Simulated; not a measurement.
# InF (model cell, started as CsCl type), mode at Γ of 115.4i cm⁻¹, pattern of space group no. 38: energy from the parent against largest atomic shift, fitted and tested on a withheld row

System: InF (model cell, started as CsCl type), mode at Γ of 115.4i cm⁻¹, pattern of space group no. 38, 1 In and 1 F in the cell. Cell as run: a = 3.271, b = 3.271, c = 3.271 Å, angles 90.0, 90.0, 90.0°, 2 atoms. From the study “What InF (model cell, started as CsCl type) distorts into”.

Method: DFT PBEsol, scalar-relativistic, plane waves, PAW. Settings shared by all rows: cutoff 420 eV, Methfessel-Paxton occupations, smearing width 0.2 eV. Each path keeps the symmetry of its pattern, so a lower phase may lie along a pattern not tried. A phonon run warned that its eigensolver left some bands unconverged in a pass. The starting cell was built on a prototype and not taken from a measurement, so the phase need not exist.

The table, with one value held back:

| largest atomic shift (Å) | energy from the parent (meV/atom) |
| --- | --- |
| 0 | 0.00 |
| 0.04 | -0.43 |
| 0.08 | ? |
| 0.14 | -5.12 |
| 0.22 | -11.95 |
| 0.32 | -22.48 |
| 0.45 | -33.99 |
| 0.6 | -30.34 |

Q: Fit the rows given and predict the energy from the parent at largest atomic shift = 0.08 Å.

**Law.** Measured from the parent, where it is zero, the energy is expanded in even powers of the amplitude, as for a mode whose two signs are alike. In symbols, E = c2 u² + c4 u⁴ + c6 u⁶, with energy from the parent in meV/atom.

**Fit.** Least squares on 6 rows gives c2 = -271.183, c4 = 498.787 and c6 = 56.649.

| largest atomic shift (Å) | computed | fit | computed − fit |
| --- | --- | --- | --- |
| 0.04 | -0.43 | -0.433 | 0.003 |
| 0.14 | -5.12 | -5.123 | 0.003 |
| 0.22 | -11.95 | -11.950 | 0.000 |
| 0.32 | -22.48 | -22.478 | -0.002 |
| 0.45 | -33.99 | -33.991 | 0.001 |
| 0.6 | -30.34 | -30.340 | 0.000 |

The quadratic term is negative, so the parent is unstable along this mode; the fit's minimum lies at u = 0.51 Å, 35.8 meV/atom down.

**Prediction.** At largest atomic shift = 0.08 Å the law predicts -1.715 meV/atom. The computed value is -1.72 meV/atom, within one unit of its last digit of the prediction. The row lies between fitted rows, so this is an interpolation. The miss is of the size of the rounding of the printed values.

Wall times in the study that this comes from, which may hold more runs than are used here (PBEsol, InF, 2 atoms, cutoff 420 eV), all on 4 threads of Arm Neoverse V2, shared host:

| run | k-mesh | q-mesh | runs | wall time |
| --- | --- | --- | --- | --- |
| SCF | 6×6×6 | – | 1 | 0.84 s |
| cell relaxation | 14×14×14 | – | 2 | 2.4 to 6.4 s each |
| cell relaxation | 16×16×16 | – | 3 | 4.1 s to 1.9 min each |
| DFPT phonons | 16×16×16 | – | 1 | 12 s |
| DFPT phonons | 16×16×16 | 4×4×4 | 1 | 5.8 min |
| SCF | 16×16×16 | – | 24 | 1 to 7.6 s each |
| cell relaxation | 12×12×14 | – | 1 | 4.8 s |
| DFPT phonons | 12×12×14 | – | 1 | 15 s |
| cell relaxation | 9×9×9 | – | 1 | 2.5 s |
| DFPT phonons and Raman tensors | 9×9×9 | – | 1 | 1.7 min |

[Hosts, paths, dates, database ids (printed as entryN), source tags and the programs' standing remarks are cut or masked in the printed files.]
